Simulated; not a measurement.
# Simulated STM of W2CS2 MXene, 2 layers, AB

Wanted: filled- and empty-state images of W2CS2 MXene, 2 layers, AB.

Program: an electronic-structure code. Level of theory: plane-wave DFT, PBE-D4, built-in PAW, in the first sound run; inputs show where later runs differ. Results are calculated unless marked as measured.

## 1. The starting structure

The cell holds 10 atoms: 4 S, 4 W and 2 C. Cell: a = 3.125 Å, b = 3.125 Å, c = 60.800 Å, α = 90.0°, β = 90.0°, γ = 120.0°. Vacuum lies along c.

## 2. Relaxing the slab

The starting cell is a guess, so the in-plane lattice and the atoms are relaxed first, with the slab cut off from its images along the normal.

input.yaml reads:

```yaml
crystal:
  lattice:
    - [3.125408, 0.0, 0.0]
    - [-1.562704, 2.7066827252, 0.0]
    - [0.0, 0.0, 60.8001697964]
  atoms:
    - { symbol: S, position: [0.3333333333, 0.6666666667, 0.3774660511] }
    - { symbol: W, position: [0.6666666667, 0.3333333333, 0.4061146507] }
    - { symbol: C, position: [0.0, 0.0, 0.4263975337] }
    - { symbol: W, position: [0.3333333333, 0.6666666667, 0.4466804166] }
    - { symbol: S, position: [0.6666666667, 0.3333333333, 0.4753290162] }
    - { symbol: S, position: [0.6666666667, 0.3333333333, 0.5246709838] }
    - { symbol: W, position: [0.0, 0.0, 0.5533195834] }
    - { symbol: C, position: [0.3333333333, 0.6666666667, 0.5736024663] }
    - { symbol: W, position: [0.6666666667, 0.3333333333, 0.5938853493] }
    - { symbol: S, position: [0.0, 0.0, 0.6225339489] }
  periodic: [true, true, false]
kpoints:
  mp_grid: { grid: [10, 10, 1] }
hamiltonian:
  xc: pbe
  dispersion: d4
scf:
  occupations: { method: fermi_dirac, width: 0.05 }
  convergence: { dr2_threshold: 1.0e-09 }
relax:
  f_tol: 0.015
  max_steps: 90
  cell: {}
output:
  write_potential: true
  write_density: true
  volumetric_format: npy
```

Run with:

```bash
$ dft run input.yaml --threads 4 --pin off --max-ram 6144MiB --backend cpu --events-out ev --progress --plain --runs-dir out
```

Numbers of over 12 decimals in the logs are rounded to 6 here.

Log:

```text
Warning: relax.cell: scf.convergence.dr2_threshold = 1e-9 eV is looser than the 1.61285521484e-10 eV advised for a relaxation that steers and ends on the stress (1e-10 eV for each atom of the cell: 10, times the square of relax.cell.stress_2d_tol = 0.05 N/m over 24.9 Å (the atoms' height at the walk's start and 5 Å past either face), 2.008e-2 GPa, over a crystal's default 0.05). What an SCF threshold leaves in a stress goes as its square root, and in the free energy as the threshold itself, and one threshold admits the most on a small cell: [figures from the program's tests cut] Set scf.convergence.dr2_threshold to 1.61285521484e-10 eV or tighter. [rest of the remark cut]
Engine: dft, aarch64-unknown-linux-gnu
Pseudopotentials: kind: paw
Pseudopotential: S, paw, valence charge 6, recommended cutoff 420 eV (normal), S.paw
Pseudopotential: W, paw, valence charge 14, recommended cutoff 420 eV (normal), W.paw
Pseudopotential: C, paw, valence charge 4, recommended cutoff 420 eV (normal), C.paw
Functional definition: PBE
  parameter kappa = 0.804
  parameter beta = 0.066725
  exchange = pbe_x(kappa = kappa, mu = beta*pi^2/3)
  correlation = pbe_c(beta = beta)
Crystal: 10 atoms, lattice volume = 514.338 Å³
Basis set: ecut = 420 eV, 10007 PW (Γ), exchange–correlation on 48×48×864 points (8 copies of the dense FFT grid, shifted against one another)
Bands: 54, of which v1, the nominal top of the filled ones, is band 44 counted from 1 (43 counted from 0)
Symmetry: 12 space group operations
Space group: P-3m1 (ITA 164), of the structure as read, at distance tolerance 8.0e-5 Å
k-points: 14 of 100
Non-local potential: S, projectors of the file, l = 0: 2, l = 1: 2, l = 2: 2
Non-local potential: W, projectors of the file, l = 0: 3, l = 1: 2, l = 2: 2, l = 3: 1
Non-local potential: C, projectors of the file, l = 0: 2, l = 1: 2, l = 2: 1
PAW form: soft (Blöchl's): semilocal exchange-correlation on the pseudo side does not see the compensation charge
PAW one-centre angular grid: S, 110 points (default); XC on 64 Gauss nodes
PAW one-centre angular grid: W, 590 points (default); XC on 64 Gauss nodes
PAW one-centre angular grid: C, 110 points (default); XC on 64 Gauss nodes
Initial density: superposition of atomic densities (neutral atoms: chi_scale 0, normalization atom), corrected by the library's trained network
Initial wavefunctions: pseudopotential atomic-orbital guess
Functional: x = pbe(κ = 0.804, μ = 0.219515), c = pbe(β = 0.066725)
SCF iter   1: F=—  HF=-45655.372783 eV  |F-HF|=—  |Δ(HF+E_count)|=         —  Δρ=3.64e-3  dr2=2.75e-1  ethr=1.77e-3  ⟨swp⟩=13.9  Hψ=5207  notcnv=0
preconditioner: auto → LDOS  [insulator: Δε(μ)=0.188 eV  Ē_g=7.716 eV  σ=0.050 eV  W_gap=0.73  n_scr=38 (ndim 8)  ℏωp=12.3 eV  f_vac=0.696  D(μ)=2.17/eV (n_scr^D=16)  ε∞_Penn≈3.5  β→1.0]
SCF iter   2: F=—  HF=-45655.465359 eV  |F-HF|=—  |Δ(HF+E_count)|=   9.26e-2  Δρ=5.69e-3  dr2=1.32e0  ethr=3.12e-4  ⟨swp⟩=5.1  Hψ=2216  notcnv=0  defer=16  recentre
SCF iter   3: F=—  HF=-45655.366010 eV  |F-HF|=—  |Δ(HF+E_count)|=   9.93e-2  Δρ=1.67e-3  dr2=4.28e-2  ethr=3.12e-4  ⟨swp⟩=4.5  Hψ=1617  notcnv=0  defer=16
SCF iter   4: F=—  HF=-45655.366727 eV  |F-HF|=—  |Δ(HF+E_count)|=   7.17e-4  Δρ=4.26e-4  dr2=2.29e-3  ethr=4.86e-5  ⟨swp⟩=2.4  Hψ=1425  notcnv=0  defer=16
SCF iter   5: F=—  HF=-45655.366423 eV  |F-HF|=—  |Δ(HF+E_count)|=   3.04e-4  Δρ=1.90e-4  dr2=2.69e-4  ethr=2.61e-6  ⟨swp⟩=3.6  Hψ=1792  notcnv=0  defer=16
SCF iter   6: F=—  HF=-45655.366380 eV  |F-HF|=—  |Δ(HF+E_count)|=   4.27e-5  Δρ=5.01e-5  dr2=4.79e-5  ethr=3.06e-7  ⟨swp⟩=3.1  Hψ=1559  notcnv=0  defer=16
SCF iter   7: F=—  HF=-45655.366412 eV  |F-HF|=—  |Δ(HF+E_count)|=   3.21e-5  Δρ=2.12e-5  dr2=2.02e-5  ethr=5.45e-8  ⟨swp⟩=3.5  Hψ=1578  notcnv=0  defer=16
SCF iter   8: F=—  HF=-45655.366405 eV  |F-HF|=—  |Δ(HF+E_count)|=   6.75e-6  Δρ=6.12e-6  dr2=2.49e-7  ethr=2.30e-8  ⟨swp⟩=2.5  Hψ=1067  notcnv=0  defer=16
SCF iter   9: F=—  HF=-45655.366436 eV  |F-HF|=—  |Δ(HF+E_count)|=   3.06e-5  Δρ=2.48e-6  dr2=3.51e-8  ethr=2.83e-10  ⟨swp⟩=4.0  Hψ=1959  notcnv=0  defer=16
SCF iter  10: F=—  HF=-45655.366436 eV  |F-HF|=—  |Δ(HF+E_count)|=   5.43e-8  Δρ=1.03e-6  dr2=2.44e-8  ethr=3.99e-11  ⟨swp⟩=3.8  Hψ=1781  notcnv=0  defer=16
SCF iter  11: F=—  HF=-45655.366436 eV  |F-HF|=—  |Δ(HF+E_count)|=   7.84e-9  Δρ=3.31e-7  dr2=1.83e-9  ethr=2.78e-11  ⟨swp⟩=3.1  Hψ=1237  notcnv=0  defer=16
SCF iter  12: F=-45655.366436 eV  HF=-45655.366436 eV  |F-HF|=1.11e-9  |Δ(HF+E_count)|=   6.10e-9  Δρ=7.13e-8  dr2=5.22e-11  ethr=1.14e-12  ⟨swp⟩=14.2  Hψ=7084  notcnv=0
SCF 1 converged in 12 iterations: F = -45655.366436 eV  dr2 = 5.22e-11
  greatest PAW one-centre occupation: 1.000 electrons in one spin orbital (limit 2), on the W atom at site 8 (counted from 0), in its partial waves of l = 0
relax step   1: F+E_penalty+E_count = -45655.36643587 eV  Δ(F+E_penalty+E_count) = +0.000e0 eV  max|allowed force component| = 1.672e0 eV/Å  Δτ_max = 0.0000 Å  P = -6.528 N/m  Ω = 514.338 Å³  fix = [c, alpha, beta]  reactions: c -0.000 N/m  (12 SCF iters, accepted)
Crystal: 10 atoms, lattice volume = 519.976 Å³
Basis set: ecut = 420 eV, 10043 PW (Γ), exchange–correlation on 48×48×864 points (8 copies of the dense FFT grid, shifted against one another)
Initial density: handed on by an earlier stage of this run
Initial wavefunctions: those handed on with the density
iter 1 solved again at ethr=3.33e-4 eV; its pass at ethr=3.10e-3 eV (dr2=2.93e-1 eV) is discarded
SCF iter   1: F=—  HF=-45656.049093 eV  |F-HF|=—  |Δ(HF+E_count)|=         —  Δρ=6.58e-3  dr2=3.01e-1  ethr=3.33e-4  ⟨swp⟩=2.6  Hψ=6208  notcnv=0
preconditioner: auto → LDOS  [metal: Δε(μ)=0.063 eV  Ē_g=7.987 eV  σ=0.050 eV  W_gap=0.30  n_scr=38 (ndim 8)  ℏωp=12.2 eV  f_vac=0.703  D(μ)=2.89/eV (n_scr^D=18)  β→1.0]
SCF iter   2: F=—  HF=-45656.065910 eV  |F-HF|=—  |Δ(HF+E_count)|=   1.68e-2  Δρ=3.78e-3  dr2=4.72e-1  ethr=3.33e-4  ⟨swp⟩=4.4  Hψ=1662  notcnv=0
SCF iter   3: F=—  HF=-45656.017430 eV  |F-HF|=—  |Δ(HF+E_count)|=   4.85e-2  Δρ=1.24e-3  dr2=3.74e-2  ethr=3.33e-4  ⟨swp⟩=4.0  Hψ=1590  notcnv=0  defer=14
SCF iter   4: F=—  HF=-45656.013855 eV  |F-HF|=—  |Δ(HF+E_count)|=   3.57e-3  Δρ=2.91e-4  dr2=1.54e-3  ethr=4.25e-5  ⟨swp⟩=3.4  Hψ=1303  notcnv=0  defer=14
SCF iter   5: F=—  HF=-45656.013911 eV  |F-HF|=—  |Δ(HF+E_count)|=   5.58e-5  Δρ=1.03e-4  dr2=4.12e-4  ethr=1.74e-6  ⟨swp⟩=3.7  Hψ=1640  notcnv=0  defer=14
SCF iter   6: F=—  HF=-45656.013901 eV  |F-HF|=—  |Δ(HF+E_count)|=   9.78e-6  Δρ=3.39e-5  dr2=1.35e-5  ethr=4.68e-7  ⟨swp⟩=3.2  Hψ=1355  notcnv=0  defer=14
[...]
relax step   5: F+E_penalty+E_count = -45656.33452623 eV  Δ(F+E_penalty+E_count) = -7.724e-3 eV  max|allowed force component| = 5.075e-2 eV/Å  Δτ_max = 0.0693 Å  P = +0.191 N/m  Ω = 554.509 Å³  energy of the carried Pulay correction = -7.841e-3 eV  fix = [c, alpha, beta]  reactions: c +0.000 N/m  (9 SCF iters, accepted)
[...]
relax step   6: F+E_penalty+E_count = -45656.33573288 eV  Δ(F+E_penalty+E_count) = -1.207e-3 eV  max|allowed force component| = 1.486e-2 eV/Å  Δτ_max = 0.0212 Å  P = -0.118 N/m  Ω = 554.089 Å³  energy of the carried Pulay correction = -7.762e-3 eV  fix = [c, alpha, beta]  reactions: c -0.000 N/m  (8 SCF iters, accepted)
[...]
relax step   7: F+E_penalty+E_count = -45656.33594307 eV  Δ(F+E_penalty+E_count) = -2.102e-4 eV  max|allowed force component| = 3.240e-3 eV/Å  Δτ_max = 0.0080 Å  P = +0.009 N/m  Ω = 553.881 Å³  energy of the carried Pulay correction = -7.723e-3 eV  fix = [c, alpha, beta]  reactions: c +0.000 N/m  (8 SCF iters, accepted)
[...]
relax step   8: F+E_penalty+E_count = -45656.34681748 eV  Δ(F+E_penalty+E_count) = -1.087e-2 eV  max|allowed force component| = 2.745e-3 eV/Å  Δτ_max = 0.0000 Å  P = +0.150 N/m  Ω = 553.881 Å³  fix = [c, alpha, beta]  reactions: c +0.000 N/m  stress off target by 1.50e-1 N/m on what of the cell is left free  SCF on the basis re-selected at this cell (its energy is not comparable with the rows above)  (5 SCF iters)
[...]
relax step   9: F+E_penalty+E_count = -45656.34682235 eV  Δ(F+E_penalty+E_count) = -4.876e-6 eV  max|allowed force component| = 4.030e-3 eV/Å  Δτ_max = 0.0109 Å  P = +0.026 N/m  Ω = 554.370 Å³  energy of the carried Pulay correction = -9.458e-5 eV  fix = [c, alpha, beta]  reactions: c +0.000 N/m  (8 SCF iters, accepted)
iter 1 solved again at ethr=3.56e-7 eV; its pass at ethr=3.10e-3 eV (dr2=3.13e-4 eV) is discarded
SCF iter   1: F=—  HF=-45656.346859 eV  |F-HF|=—  |Δ(HF+E_count)|=         —  Δρ=4.20e-6  dr2=7.69e-9  ethr=3.56e-7  ⟨swp⟩=7.0  Hψ=9270  notcnv=0
eigensolver tolerance schedule: the retry pair's looser diagonalisation over-reported the residual by 40772.87 of it (diagonalisation noise at an unbounded share of the residual, at the tolerance the schedule requests for it); recorded, not acted on — ethr = c·dr2/N_el stays at c = 1.0e-1
preconditioner: auto → LDOS  [metal: Δε(μ)=0.052 eV  Ē_g=7.911 eV  σ=0.050 eV  W_gap=0.25  n_scr=38 (ndim 8)  ℏωp=11.8 eV  f_vac=0.709  D(μ)=6.89/eV (n_scr^D=28)  β→1.0]
SCF iter   2: F=—  HF=-45656.346934 eV  |F-HF|=—  |Δ(HF+E_count)|=   7.44e-5  Δρ=1.09e-6  dr2=5.13e-9  ethr=8.74e-12  ⟨swp⟩=8.4  Hψ=4260  notcnv=0
SCF iter   3: F=-45656.346934 eV  HF=-45656.346932 eV  |F-HF|=1.40e-6  |Δ(HF+E_count)|=   1.39e-6  Δρ=4.29e-7  dr2=5.02e-10  ethr=1.14e-12  ⟨swp⟩=17.9  Hψ=8772  notcnv=0
SCF 10 converged in 3 iterations: F = -45656.346934 eV  dr2 = 5.02e-10
relax step  10: F+E_penalty+E_count = -45656.34693361 eV  Δ(F+E_penalty+E_count) = -1.113e-4 eV  max|allowed force component| = 4.025e-3 eV/Å  Δτ_max = 0.0000 Å  P = +0.026 N/m  Ω = 554.370 Å³  fix = [c, alpha, beta]  reactions: c +0.000 N/m  stress off target by 2.58e-2 N/m on what of the cell is left free  SCF on the basis re-selected at this cell (its energy is not comparable with the rows above)  (3 SCF iters)
basis re-selected at this cell: Δ(F+E_penalty+E_count) = -1.113e-4 eV, ΔP = +0.000 N/m vs the last step (what re-selecting the basis moved, of the pressure what is left beyond the Pulay correction that the steps carried, after the strain that the cell walked since its last selection, with what the two solves' SCF thresholds leave and, on support functions, any second-order correction that the steps lacked; it is no m [...]
WARN: The input density's exchange-correlation potential varies sharply where the density is thin. Do not read a vacuum level from v_tot or v_xc, or from such a field of the output density. On a cell that repeats whose density bears no net charge and no dipole along the vacuum's axis use v_es (v_loc + v_h of the components); under efield.dipole_correction with no amplitude use v_es + v_field, which holds any external [...]
SCF converged after 3 iterations
Free energy (F): -45656.346934 eV
Harris-Foulkes:  -45656.346932 eV  (|F-HF|=1.40e-6)
Internal energy: -45656.294692 eV  (E = F + TS)
E sigma→0 (E₀):  -45656.320813 eV
Entropy (-TS):   -0.052241 eV (-5.224 meV/atom)
Fermi energy:    -5.034156 eV
--- Per-component energies (eV) ---
  E_band       = -2343.272643
  E_kinetic    = 2416.413556
  E_local      = -758490.855036  (includes V_loc(G=0)·N_el)
  E_nonlocal   = 168.168615
  E_hartree    = 377762.457205
  E_xc         = -1556.089251
  E_vxc        = -1429.090122  (∫ρ·V_xc dr)
  E_paw        = -36849.051314  (= ΣΔE_a)
  E_vpaw       = -532.827084  (= ΣTr[D̂ρ^β])
  E_aug_tail   = -0.000249  (compensation charges beyond the density's cutoff)
  E_ewald      = 370896.743064
  E_disp       = -4.081283  (pairwise vdW)
  E_smearing   = -0.052241  (= −TS)
  E_closure    = 0.000000  (closes the sum)
  Σ components = -45656.346934   (vs F -45656.346934, Δ=0.00e0)
--- Forces (eV/Å), atoms counted from 1 ---
  atom   1  S      0.00000000    -0.00000000    -0.00027078
  atom   2  W      0.00000000     0.00000000    -0.00402538
  atom   3  C      0.00000000    -0.00000000     0.00251198
  atom   4  W     -0.00000000    -0.00000000     0.00349439
  atom   5  S     -0.00000000     0.00000000    -0.00153838
  atom   6  S      0.00000000    -0.00000000     0.00153838
  atom   7  W      0.00000000     0.00000000    -0.00349439
  atom   8  C     -0.00000000     0.00000000    -0.00251198
  atom   9  W      0.00000000    -0.00000000     0.00402538
  atom  10  S     -0.00000000     0.00000000     0.00027078
  max |Σ_I F_I| component: 6.36e-18 eV/Å
--- 2D stress c σ (N/m, compression-positive) ---
        0.025803       0.000000       0.000000
        0.000000       0.025803      -0.000000
        0.000000      -0.000000       0.000000
  P = ½ c Tr σ = 0.0258 N/m
--- Band table (eV; the first three rows and the last of 14) ---
  k-point 0: bands = [... 40 lower, -6.1632, -6.0034, -5.7229, -5.7229, -5.6876, -5.6876, -4.3058, -4.3058, ... 6 higher]
  k-point 1: bands = [... 40 lower, -6.7550, -6.6534, -5.6718, -5.6393, -5.4262, -5.3071, -4.2687, -4.2504, ... 6 higher]
  k-point 2: bands = [... 40 lower, -7.5155, -7.2628, -5.7197, -5.6956, -5.1290, -4.9749, -4.0229, -4.0093, ... 6 higher]
  k-point 13: bands = [... 40 lower, -6.1319, -5.9599, -5.8702, -5.8431, -5.1216, -5.0800, -3.5373, -3.4424, ... 6 higher]
  the weakly bound empty levels are not read free of the cell's end (no_gap_told)
--- Relaxed structure (8 steps of the walk, 8 accepted, 2 SCFs on fresh bases) ---
  F+E_penalty+E_count = -45656.34693361 eV   max|allowed force component| = 4.025e-3 eV/Å   (the final SCF, on the basis selected at the relaxed cell)
  cell:  # Å, volume = 554.3700 Å³
    - [3.244757, 0, 0]
    - [-1.622378, 2.810042, 0]
    - [0, 0, 60.8001697964]
  atoms:
    - { symbol: S, position: [0.333333, 0.666667, 0.383598] }
    - { symbol: W, position: [0.666667, 0.333333, 0.410234] }
    - { symbol: C, position: [6.4751649026980936e-18, 1.2210181119334594e-17, 0.427730] }
    - { symbol: W, position: [0.333333, 0.666667, 0.445239] }
    - { symbol: S, position: [0.666667, 0.333333, 0.471845] }
    - { symbol: S, position: [0.666667, 0.333333, 0.528155] }
    - { symbol: W, position: [6.520399952524576e-18, 1.2300651218987396e-17, 0.554761] }
    - { symbol: C, position: [0.333333, 0.666667, 0.572270] }
    - { symbol: W, position: [0.666667, 0.333333, 0.589766] }
    - { symbol: S, position: [3.3723706132481848e-18, 6.004592540434956e-18, 0.616402] }
```

Elapsed: 87 s, on 4 threads of Arm Neoverse V1, shared host; peak memory 1.3 GiB.

Step by step:

```
step  energy less that of the first step (eV)  largest force component (eV/Å)  volume (Å³)
   1                                   0.0000                          1.6718       514.34
   2                                  -0.6476                          0.9595       519.98
   3                                  -0.9182                          0.5435       543.48
   4                                  -0.9604                          0.0657       556.42
   5                                  -0.9681                          0.0508       554.51
   6                                  -0.9693                          0.0149       554.09
   7                                  -0.9695                          0.0032       553.88
  8*                                  -0.9804                          0.0027       553.88
   9                                  -0.9804                          0.0040       554.37
 10*                                  -0.9805                          0.0040       554.37
```

Relaxation steps marked * repeat the geometry before them on a plane-wave basis chosen anew for their cell, so energy and pressure can jump there.

The run keeps the 12 symmetry operations that it works with, so distortions that break them were not tested.

```
cell as run  before  after  change
      a (Å)   3.125  3.245  +3.8 %
      b (Å)   3.125  3.245  +3.8 %
```

The atoms that moved most (Å, along periodic axes as changes of fractional coordinates times the final cell, across vacuum about the mean position):

```
atom     dx     dy      dz  length
 S10  0.000  0.000  -0.373   0.373
  S1  0.000  0.000   0.373   0.373
  W2  0.000  0.000   0.250   0.250
  W9  0.000  0.000  -0.250   0.250
  S5  0.000  0.000  -0.212   0.212
  S6  0.000  0.000   0.212   0.212
  W7  0.000  0.000   0.088   0.088
  W4  0.000  0.000  -0.088   0.088
```

This step gave:

```yaml
energy_at_zero_smearing: -45656.3208 eV
```

The lattice constant a goes from 3.125 to 3.245 Å.

[end of part 1 of 4]

[Logs are printed without paths, hosts, clocks, repeated set-up lines and the standing remarks that a program may print on its own settings, such as how far it seeks lower states.]

[Hosts, paths, dates, database ids (printed as entryN), source tags and the programs' standing remarks are cut or masked in the printed files.]
